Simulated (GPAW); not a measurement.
# Core-hole calculation of the Zn K edge in zinc-blende (ZnS)₁₋ₓ(ZnSe)ₓ at x = 0.5, part 2 of 3

What does the Zn K edge look like in zinc-blende (ZnS)₁₋ₓ(ZnSe)ₓ at x = 0.5?

GPAW 26.7.0; X-ray absorption from dipole matrix elements to empty bands, plane-wave PAW LDA.

So far. Step 3 (Ground state of the crystal): The mesh shows a gap of 1.29 eV. The excited electron is kept all the same, so that all members of the series, with or without a gap, are treated alike.

## 5. Spectrum with XCH, Zn atom 3

The holes are 7.8 Å apart. In GPAW the data set carries the hole's charge, so charge=0 means a charged cell and charge=-1 a neutral one. The excited electron is kept in the cell, where it fills the lowest empty states and screens the hole. After the field has converged, empty bands are computed with the density fixed and the dipole matrix elements are summed.

The absorber has 2 S at 2.35 Å and 2 Se at 2.44 Å (distorted tetrahedral).

File xas.py:

```python
import numpy as np
from ase import Atoms
from ase.parallel import parprint, paropen
from gpaw import GPAW, PW, FermiDirac, Mixer, MixerDif, setup_paths
from gpaw.test import gen
setup_paths.insert(0, '.')
gen('Zn', name='fch1s', xcname='LDA', corehole=(1, 0, 1), write_xml=True)
from gpaw.mpi import world
world.barrier()

atoms = Atoms('ZnSZnSeZnSeZnSZnSeZnSeZnSZnS',
    cell=[[0, 5.539, 5.539],
     [5.539, 0, 5.539],
     [5.539, 5.539, 0]],
    scaled_positions=[[0.0030066, 0.0041118, 0.0035294],
     [0.1246707, 0.1262452, 0.1244957],
     [0.0073567, 0.9928325, 0.4925987],
     [0.1243928, 0.1264845, 0.6245004],
     [0.9953097, 0.4981514, 0.9974572],
     [0.1247501, 0.6254383, 0.1247121],
     [0.9944229, 0.5081673, 0.5062226],
     [0.1256136, 0.6252987, 0.6255094],
     [0.4929964, 0.9944371, 0.0053587],
     [0.6239632, 0.1260404, 0.1249825],
     [0.5032683, 0.9895148, 0.5040521],
     [0.6258877, 0.1260251, 0.6241186],
     [0.5070879, 0.5077172, 0.9916366],
     [0.6242879, 0.6262691, 0.1240335],
     [0.4969123, 0.5104029, 0.4951444],
     [0.6258185, 0.6249523, 0.6238297]],
    pbc=True)
atoms.calc = calc = GPAW(legacy_gpaw=True, mode=PW(400, force_complex_dtype=True), xc='LDA', setups={2: 'fch1s'},
    kpts={'size': (3, 3, 3), 'gamma': True}, occupations=FermiDirac(0.04),
    charge=-1, mixer=Mixer(0.1, 5, 50), maxiter=150,
    convergence={'density': 0.0001, 'eigenstates': 1e-6}, txt='scf.txt')
energy = atoms.get_potential_energy() + calc.get_reference_energy()
ef = calc.get_fermi_level()
out = dict(energy=energy, fermi=ef, forces=atoms.get_forces().tolist())
parprint(f'all-electron energy {energy:.4f} eV, Fermi level {ef:.4f} eV')
ev = np.array([[calc.get_eigenvalues(k, s) for k in range(len(calc.get_ibz_k_points()))] for s in range(calc.get_number_of_spins())])
out['homo'], out['lumo'], out['counts'] = ev[ev < ef].max(), ev[ev > ef].min(), sorted(set((ev < ef).sum((0, 2)).tolist()))
out['filled'] = (ev[:, 0] < ef).sum(1).tolist()

from ase.units import Ha
from gpaw.xas import dipole_matrix_elements
nb = int(calc.get_number_of_electrons() / 2) + 174
top, nb = nb, nb + 8 + nb // 12
nscf = calc.fixed_density(kpts={'size': (4, 4, 4), 'gamma': True}, nbands=nb,
    convergence={'bands': top, 'eigenstates': 5e-3}, maxiter=60, txt='nscf.txt')
cell = atoms.cell.array
ops = [cell.T @ U.T @ np.linalg.inv(cell.T) for U in nscf.wfs.kd.symmetry.op_scc]
filled = [72]  # bands filled in the ground state, by spin
E = np.arange(-6, 30, 0.1)
fwhm = np.interp(E, [4, 25], [1.67, 3.5])
Y, X, zero, highest = 0, 0, 1e9, 1e9
for spin in range(nscf.get_number_of_spins()):
    wfs = nscf.wfs
    mine = wfs.bd.get_slice()  # this rank's bands
    A = dipole_matrix_elements(wfs.setups[2])
    eps = np.zeros((wfs.kd.nibzkpts, nb))
    d = np.zeros((3, A.shape[1], wfs.kd.nibzkpts, nb), complex)
    for kpt in wfs.kpt_u:
        if kpt.s == spin and 2 in kpt.P_ani:
            eps[kpt.k, mine] = kpt.eps_n * Ha
            d[:, :, kpt.k, mine] = (kpt.weight * wfs.nspins / 2) ** 0.5 * np.inner(A, kpt.P_ani[2])
    world.sum(eps)
    world.sum(d)
    T = np.einsum('amkn,bmkn->abkn', d, d.conj()).real
    T = sum(np.einsum('ai,ijkn,bj->abkn', R, T, R) for R in ops) / len(ops)
    empty = np.ones_like(eps, bool) & (np.arange(nb) >= filled[spin])
    zero, highest = min(zero, eps[empty].min()), min(highest, eps[:, top - 1].min())
    lines = [(eps, T, empty)] if spin == 0 else lines + [(eps, T, empty)]
for eps, T, empty in lines:
    f = np.einsum('aakn->akn', T).reshape(3, -1)
    x = eps.ravel() - zero
    w = np.interp(x, E, fwhm) / 2.35482
    g = np.exp(-0.5 * ((E[:, None] - x) / w) ** 2) / (w * (2 * np.pi) ** 0.5)
    Y = Y + (f * empty.ravel()) @ g.T
    X = X + (f * ~empty.ravel()) @ g.T
out.update(E=E.round(2).tolist(), xas=Y.tolist(), xes=X.tolist(), zero=zero, valid=highest - zero, nk=len(eps), nb=nb)
for i in range(0, len(E), 10):
    parprint(f'{E[i]:7.2f}', *(f'{v:10.3e}' for v in Y[:, i]))
import json
with paropen('out.json', 'w') as f:
    json.dump(out, f)
```

The run is started by

```
> OMP_NUM_THREADS=1 mpirun -n 4 gpaw python xas.py
```

Numbers of over 12 decimals in the logs are rounded to 6 here.

The program printed:

```text
Input parameters:
  charge: -1
  convergence: {density: 0.0001,
                eigenstates: 1e-06}
  kpts: {gamma: True,
         size: (3, 3, 3)}
  maxiter: 150
  mixer: {backend: pulay,
          beta: 0.1,
          method: separate,
          nmaxold: 5,
          weight: 50}
  mode: {ecut: 400.0,
         force_complex_dtype: True,
         name: pw}
  occupations: {fixmagmom: False,
                name: fermi-dirac,
                width: 0.04}
  setups: {2: fch1s}

Initialize ...

[... PAW data sets ...]

Reference energy: -687990.569823  # eV

Spin-paired calculation

[... convergence settings ...]
Symmetries present (total): 1
  [... symmetry matrices ...]

27 k-points: 3 x 3 x 3 Monkhorst-Pack grid
14 k-points in the irreducible part of the Brillouin zone
       k-points in crystal coordinates                weights
   0:     0.00000000    0.00000000    0.00000000          1/27
   1:     0.00000000    0.00000000    0.33333333          2/27
   2:     0.00000000    0.33333333   -0.33333333          2/27
   3:     0.00000000    0.33333333    0.00000000          2/27
   4:     0.00000000    0.33333333    0.33333333          2/27
   5:     0.33333333   -0.33333333   -0.33333333          2/27
   6:     0.33333333   -0.33333333    0.00000000          2/27
   7:     0.33333333   -0.33333333    0.33333333          2/27
   8:     0.33333333    0.00000000   -0.33333333          2/27
   9:     0.33333333    0.00000000    0.00000000          2/27
          ...
  13:     0.33333333    0.33333333    0.33333333          2/27

Wave functions: Plane wave expansion
  Cutoff energy: 400.000 eV
  Number of coefficients (min, max): 6175, 6183
  Pulay-stress correction: 0.000000 eV/Ang^3 (de/decut=0.000000)
  Using FFTW library
  Wavefunction extrapolation:
    Improved wavefunction reuse through dual PAW basis

Occupation numbers: Fermi-Dirac:
  width: 0.0400  # eV

Eigensolver
   Davidson(niter=2)

Densities:
  Coarse grid: 40*40*40 grid
  Fine grid: 80*80*80 grid
  Total Charge: 0.000000

Density mixing:
  Method: separate
  Backend: pulay
  Linear mixing parameter: 0.1
  old densities: 5
  Width of damping distribution: 1.1
  Damping of long wavelength oscillations: 50

[... Hamiltonian set-up ...]
Number of atoms: 16
Number of atomic orbitals: 104
Number of bands in calculation: 91
Number of valence electrons: 145
Bands to converge: occupied

... initialized

Initializing position-dependent things.

Density initialized from atomic densities
Creating initial wave functions:
  91 bands from LCAO basis set

                                  Zn
                          Zn

                               Zn
                            S
                    S Zn        Zn
                        Zn
                     Se
                             Zn
             Se           S

                  Se
                    Se

           S

       Zn

Atomic positions and initial magnetic moments

Positions:
   0 Zn     0.042325    0.036203    0.039429    ( 0.0000,  0.0000,  0.0000)
   1 S      1.388854    1.380133    1.389823    ( 0.0000,  0.0000,  0.0000)
   2 Zn     8.227803    2.769253    5.540048    ( 0.0000,  0.0000,  0.0000)
   3 Se     4.159705    4.148119    1.389609    ( 0.0000,  0.0000,  0.0000)
   4 Zn     8.284176   11.037936    8.272281    ( 0.0000,  0.0000,  0.0000)
   5 Se     4.155083    1.381771    4.155294    ( 0.0000,  0.0000,  0.0000)
   6 Zn     5.618706    8.312075    8.322847    ( 0.0000,  0.0000,  0.0000)
[...]
13 S      4.155926    4.144952    6.926835    ( 0.0000,  0.0000,  0.0000)
  14 Zn     5.569726    5.495002    5.579519    ( 0.0000,  0.0000,  0.0000)
  15 S      6.917003    6.921801    6.928019    ( 0.0000,  0.0000,  0.0000)

Unit cell:
           periodic     x           y           z      points  spacing
  1. axis:    yes    0.000000    5.539000    5.539000    40     0.1599
  2. axis:    yes    5.539000    0.000000    5.539000    40     0.1599
  3. axis:    yes    5.539000    5.539000    0.000000    40     0.1599

  Lengths:   7.833329   7.833329   7.833329
  Angles:   60.000000  60.000000  60.000000

Effective grid spacing dv^(1/3) = 0.1745

iter:   1   -72.306276
iter:   2   -70.949721   -0.24  -1.21
iter:   3   -68.854903   -1.01  -1.29
iter:   4   -68.840853   -1.88  -1.54
iter:   5   -68.754255   -1.94  -1.58
iter:   6   -68.714608   -2.81  -2.19
iter:   7   -68.695882c  -3.03  -2.27
iter:   8   -68.692563c  -3.91  -2.83
iter:   9   -68.692030c  -3.81  -2.96
iter:  10   -68.690870c  -4.66  -3.13
iter:  11   -68.690875c  -5.48  -3.47
iter:  12   -68.690810c  -5.45  -3.46
iter:  13   -68.690810c  -5.86  -3.87
iter:  14   -68.690815c  -6.09c -4.05c

Converged after 14 iterations.

Dipole moment: (-24.233075, -26.709344, -24.557228) |e|*Ang

Energy contributions relative to reference atoms: (reference = -687990.569823)

Kinetic:        +96.778829
Potential:      -84.398319
External:        +0.000000
XC:             -80.885334
Entropy (-ST):   -0.017525
Local:           -0.177229
SIC:             +0.000000
--------------------------
Free energy:    -68.699577
Extrapolated:   -68.690815

Showing only first 2 kpts
 Kpt  Band  Eigenvalues  Occupancy
  0    70      3.59312    2.00000
  0    71      3.61646    2.00000
  0    72      4.60840    2.00000
  0    73      5.66283    1.99999

  1    70      3.27271    2.00000
  1    71      3.37715    2.00000
  1    72      5.68961    1.99999
[...]
Fermi level: 6.16994

No gap
No difference between direct/indirect transitions

Forces in eV/Ang:
  0 Zn    0.02144    0.01405   -0.13194
  1 S    -0.19065   -0.22238    0.24782
  2 Zn   -0.05739    0.03634    0.02732
  3 Se    0.20679    0.19823    0.20414
  4 Zn    0.09218   -0.05017   -0.02071
  5 Se   -0.02968    0.02273    0.00835
  6 Zn    0.05994   -0.15207   -0.00592
[...]
13 S    -0.00675    0.01419    0.00026
 14 Zn    0.03431   -0.03127    0.17505
 15 S    -0.00757    0.00929   -0.01828
Scalar-relativistic atomic LDA calculation for Zn (Zinc, Z=30)
Core hole in 1s state (1s occupation: 1.0)
600 radial gridpoints.
|------------------------------------------------|
|------------------------------------------------|
[... the atom generator's iteration count ...]

Energy contributions:
-------------------------
Kinetic:    +1455.313461
XC:           -60.592874
Potential:  -2831.921453
-------------------------
Total:      -1437.200866

state      eigenvalue         ekin         rmax
-----------------------------------------------
1s^1.0 :  -362.370562   457.247084        0.033
2s^2.0 :   -45.586324    89.692358        0.186
2p^6.0 :   -40.551796    88.902557        0.147
3s^2.0 :    -5.578362    20.178333        0.572
3p^6.0 :    -3.921210    18.278078        0.568
3d^10.0:    -1.035193    13.091422        0.530
4s^2.0 :    -0.603317     2.163486        1.866
4p^0.0 :    -0.343743     1.345124        2.300
-----------------------------------------------
(units: Bohr and Hartree)

Generating PAW setup
Kinetic energy of the core from tauc = 1332.765430
Cutoffs:
rc(s)=2.430
rc(p)=2.400
rc(d)=2.230
rc(vbar)=2.260
rc(comp)=2.200
rc(nct)=2.430

Kinetic energy of the core states: 1320.072273
Charge: 1.0
Core electrons: 17.0
Valence electrons: 12.0
Pseudo-core charge: 0.063801
Shape function alpha=2.066
Pseudo-electron charge 3.436182
state    eigenvalue         norm
--------------------------------
4s(2) :    -0.603317     1.206269
*s    :     0.396683
4p(0) :    -0.343743     1.021921
*p    :     0.656257
3d(10):    -1.035193     0.095984
*d    :    -0.035193
--------------------------------

Diagonalizing with gridspacing h=0.050

state   all-electron     PAW
-------------------------------
4s:      -0.603317    -0.603615
4p:      -0.343743    -0.343956
3d:      -1.035193    -1.035651
*f:                   -0.018332
-------------------------------
all-electron energy -688059.2606 eV, Fermi level 6.1699 eV
[...]
27.00  1.620e-07  1.624e-07  1.625e-07
  28.00  1.650e-07  1.636e-07  1.634e-07
  29.00  1.615e-07  1.588e-07  1.587e-07
```

Run time: 6.4 min. Hardware: 4 MPI ranks of Arm Neoverse V2, shared host; peak memory 0.81 GiB.

The Zn K spectrum, Zn atom 3, excited-electron core hole (neutral cell) (energy from the bottom of the conduction band, which holds the excited electron; intensity scaled to a mean of 1 over the first 20 eV):

| E (eV) | intensity |
| --- | --- |
| -2.0 | 0.00 |
| -1.5 | 0.00 |
| -1.0 | 0.00 |
| -0.5 | 0.01 |
| 0.0 | 0.02 |
| 0.5 | 0.07 |
| 1.0 | 0.18 |
| 1.5 | 0.37 |
| 2.0 | 0.63 |
| 2.5 | 0.89 |
| 3.0 | 1.08 |
| 3.5 | 1.25 |
| 4.0 | 1.53 |
| 4.5 | 1.86 |
| 5.0 | 2.03 |
| 5.5 | 1.88 |
| 6.0 | 1.52 |
| 6.5 | 1.15 |
| 7.0 | 0.93 |
| 7.5 | 0.88 |
| 8.0 | 0.94 |
| 8.5 | 1.02 |
| 9.0 | 1.03 |
| 9.5 | 0.97 |
| 10.0 | 0.91 |
| 10.5 | 0.90 |
| 11.0 | 0.94 |
| 11.5 | 1.02 |
| 12.0 | 1.09 |
| 12.5 | 1.11 |
| 13.0 | 1.11 |
| 13.5 | 1.08 |
| 14.0 | 1.05 |
| 14.5 | 1.02 |
| 15.0 | 0.99 |
| 15.5 | 0.95 |
| 16.0 | 0.92 |
| 16.5 | 0.89 |
| 17.0 | 0.88 |
| 17.5 | 0.88 |
| 18.0 | 0.88 |
| 18.5 | 0.87 |
| 19.0 | 0.85 |
| 19.5 | 0.81 |
| 20.0 | 0.78 |
| 20.5 | 0.76 |
| 21.0 | 0.76 |
| 21.5 | 0.78 |
| 22.0 | 0.80 |
| 22.5 | 0.83 |
| 23.0 | 0.84 |
| 23.5 | 0.85 |
| 24.0 | 0.84 |
| 24.5 | 0.84 |
| 25.0 | 0.85 |
| 25.5 | 0.87 |
| 26.0 | 0.90 |
| 26.5 | 0.92 |
| 27.0 | 0.94 |
| 27.5 | 0.95 |
| 28.0 | 0.95 |

Main maxima below 27 eV (height): 5.0 eV (2.03), 8.8 eV (1.03) and 12.6 eV (1.12). A K edge sees empty p states on the absorber.

The total-energy difference is 9673.21 eV. One term is added: -30.82 eV, since the hole is spin-paired here and a spin-polarised one costs that much less in the free atom (computed apart). The photon energy is then 9642.39 eV. The tabulated edge of the element is 9659 eV. The functional leaves an error in such absolute values: in the free atom LDA prices this hole 19.1 eV below PBE (computed apart), and PBE is itself good to a few eV.

## 6. Cell without a hole, the energy reference

The absorbing element, whose data set is made anew, changes for the next run, so it gets a reference energy of its own.

File scf.py:

```python
import numpy as np
from ase import Atoms
from ase.parallel import parprint, paropen
from gpaw import GPAW, PW, FermiDirac, Mixer, MixerDif, setup_paths
from gpaw.test import gen
setup_paths.insert(0, '.')
gen('S', name='nch1s', xcname='LDA', corehole=(1, 0, 0), write_xml=True)
from gpaw.mpi import world
world.barrier()

atoms = Atoms('ZnSZnSeZnSeZnSZnSeZnSeZnSZnS',
    cell=[[0, 5.539, 5.539],
     [5.539, 0, 5.539],
     [5.539, 5.539, 0]],
    scaled_positions=[[0.0030066, 0.0041118, 0.0035294],
     [0.1246707, 0.1262452, 0.1244957],
     [0.0073567, 0.9928325, 0.4925987],
     [0.1243928, 0.1264845, 0.6245004],
     [0.9953097, 0.4981514, 0.9974572],
     [0.1247501, 0.6254383, 0.1247121],
     [0.9944229, 0.5081673, 0.5062226],
     [0.1256136, 0.6252987, 0.6255094],
     [0.4929964, 0.9944371, 0.0053587],
     [0.6239632, 0.1260404, 0.1249825],
     [0.5032683, 0.9895148, 0.5040521],
     [0.6258877, 0.1260251, 0.6241186],
     [0.5070879, 0.5077172, 0.9916366],
     [0.6242879, 0.6262691, 0.1240335],
     [0.4969123, 0.5104029, 0.4951444],
     [0.6258185, 0.6249523, 0.6238297]],
    pbc=True)
atoms.calc = calc = GPAW(legacy_gpaw=True, mode=PW(400, force_complex_dtype=True), xc='LDA', setups={7: 'nch1s'},
    kpts={'size': (3, 3, 3), 'gamma': True}, occupations=FermiDirac(0.02),
    charge=0, mixer=Mixer(0.1, 5, 50), maxiter=150,
    convergence={'density': 0.0001, 'eigenstates': 1e-6}, txt='scf.txt')
energy = atoms.get_potential_energy() + calc.get_reference_energy()
ef = calc.get_fermi_level()
out = dict(energy=energy, fermi=ef, forces=atoms.get_forces().tolist())
parprint(f'all-electron energy {energy:.4f} eV, Fermi level {ef:.4f} eV')
ev = np.array([[calc.get_eigenvalues(k, s) for k in range(len(calc.get_ibz_k_points()))] for s in range(calc.get_number_of_spins())])
out['homo'], out['lumo'], out['counts'] = ev[ev < ef].max(), ev[ev > ef].min(), sorted(set((ev < ef).sum((0, 2)).tolist()))
out['filled'] = (ev[:, 0] < ef).sum(1).tolist()
import json
with paropen('out.json', 'w') as f:
    json.dump(out, f)
```

The run is started by

```
> OMP_NUM_THREADS=1 mpirun -n 4 gpaw python scf.py
```

The program printed:

```text
Input parameters:
  convergence: {density: 0.0001,
                eigenstates: 1e-06}
  kpts: {gamma: True,
         size: (3, 3, 3)}
  maxiter: 150
  mixer: {backend: pulay,
          beta: 0.1,
          method: separate,
          nmaxold: 5,
          weight: 50}
  mode: {ecut: 400.0,
         force_complex_dtype: True,
         name: pw}
  occupations: {fixmagmom: False,
                name: fermi-dirac,
[...]
3s(2) :    -0.634959     1.191395
*s    :     0.365041
3p(4) :    -0.261139     0.997058
*p    :     0.738861
*d    :     0.000000
--------------------------------

Diagonalizing with gridspacing h=0.050

state   all-electron     PAW
-------------------------------
3s:      -0.634959    -0.635587
3p:      -0.261139    -0.261554
*d:                    0.043150
*f:                    0.074695
-------------------------------
all-electron energy -697732.4721 eV, Fermi level 4.1015 eV
[key lines of the parts left out:]
Converged after 14 iterations.
Dipole moment: (-24.269282, -26.527548, -24.480049) |e|*Ang
Free energy:    -62.228141
Fermi level: 4.10146
```

Elapsed: 65 s, on 4 MPI ranks; peak memory 0.37 GiB.

Reference energy: -697732.472 eV with the cores included.

[end of part 2 of 3]

[Banner, clock and machine lines of the logs are left out without a mark of their own.]

[Logs are printed without paths, hosts, clocks, repeated set-up lines and the standing remarks that a program may print on its own settings, such as how far it seeks lower states.]

[Hosts, paths, dates, database ids (printed as entryN), source tags and the programs' standing remarks are cut or masked in the printed files.]

[Lists of maxima count a maximum above −3 eV only where it reaches 4 % of the highest in the window and stands out from its surroundings by 2 % of it (1.5 % where it reaches 55 %); shoulders and weaker maxima are passed over, and of the rest the first, up to two pre-edge ones and the few strongest are named.]
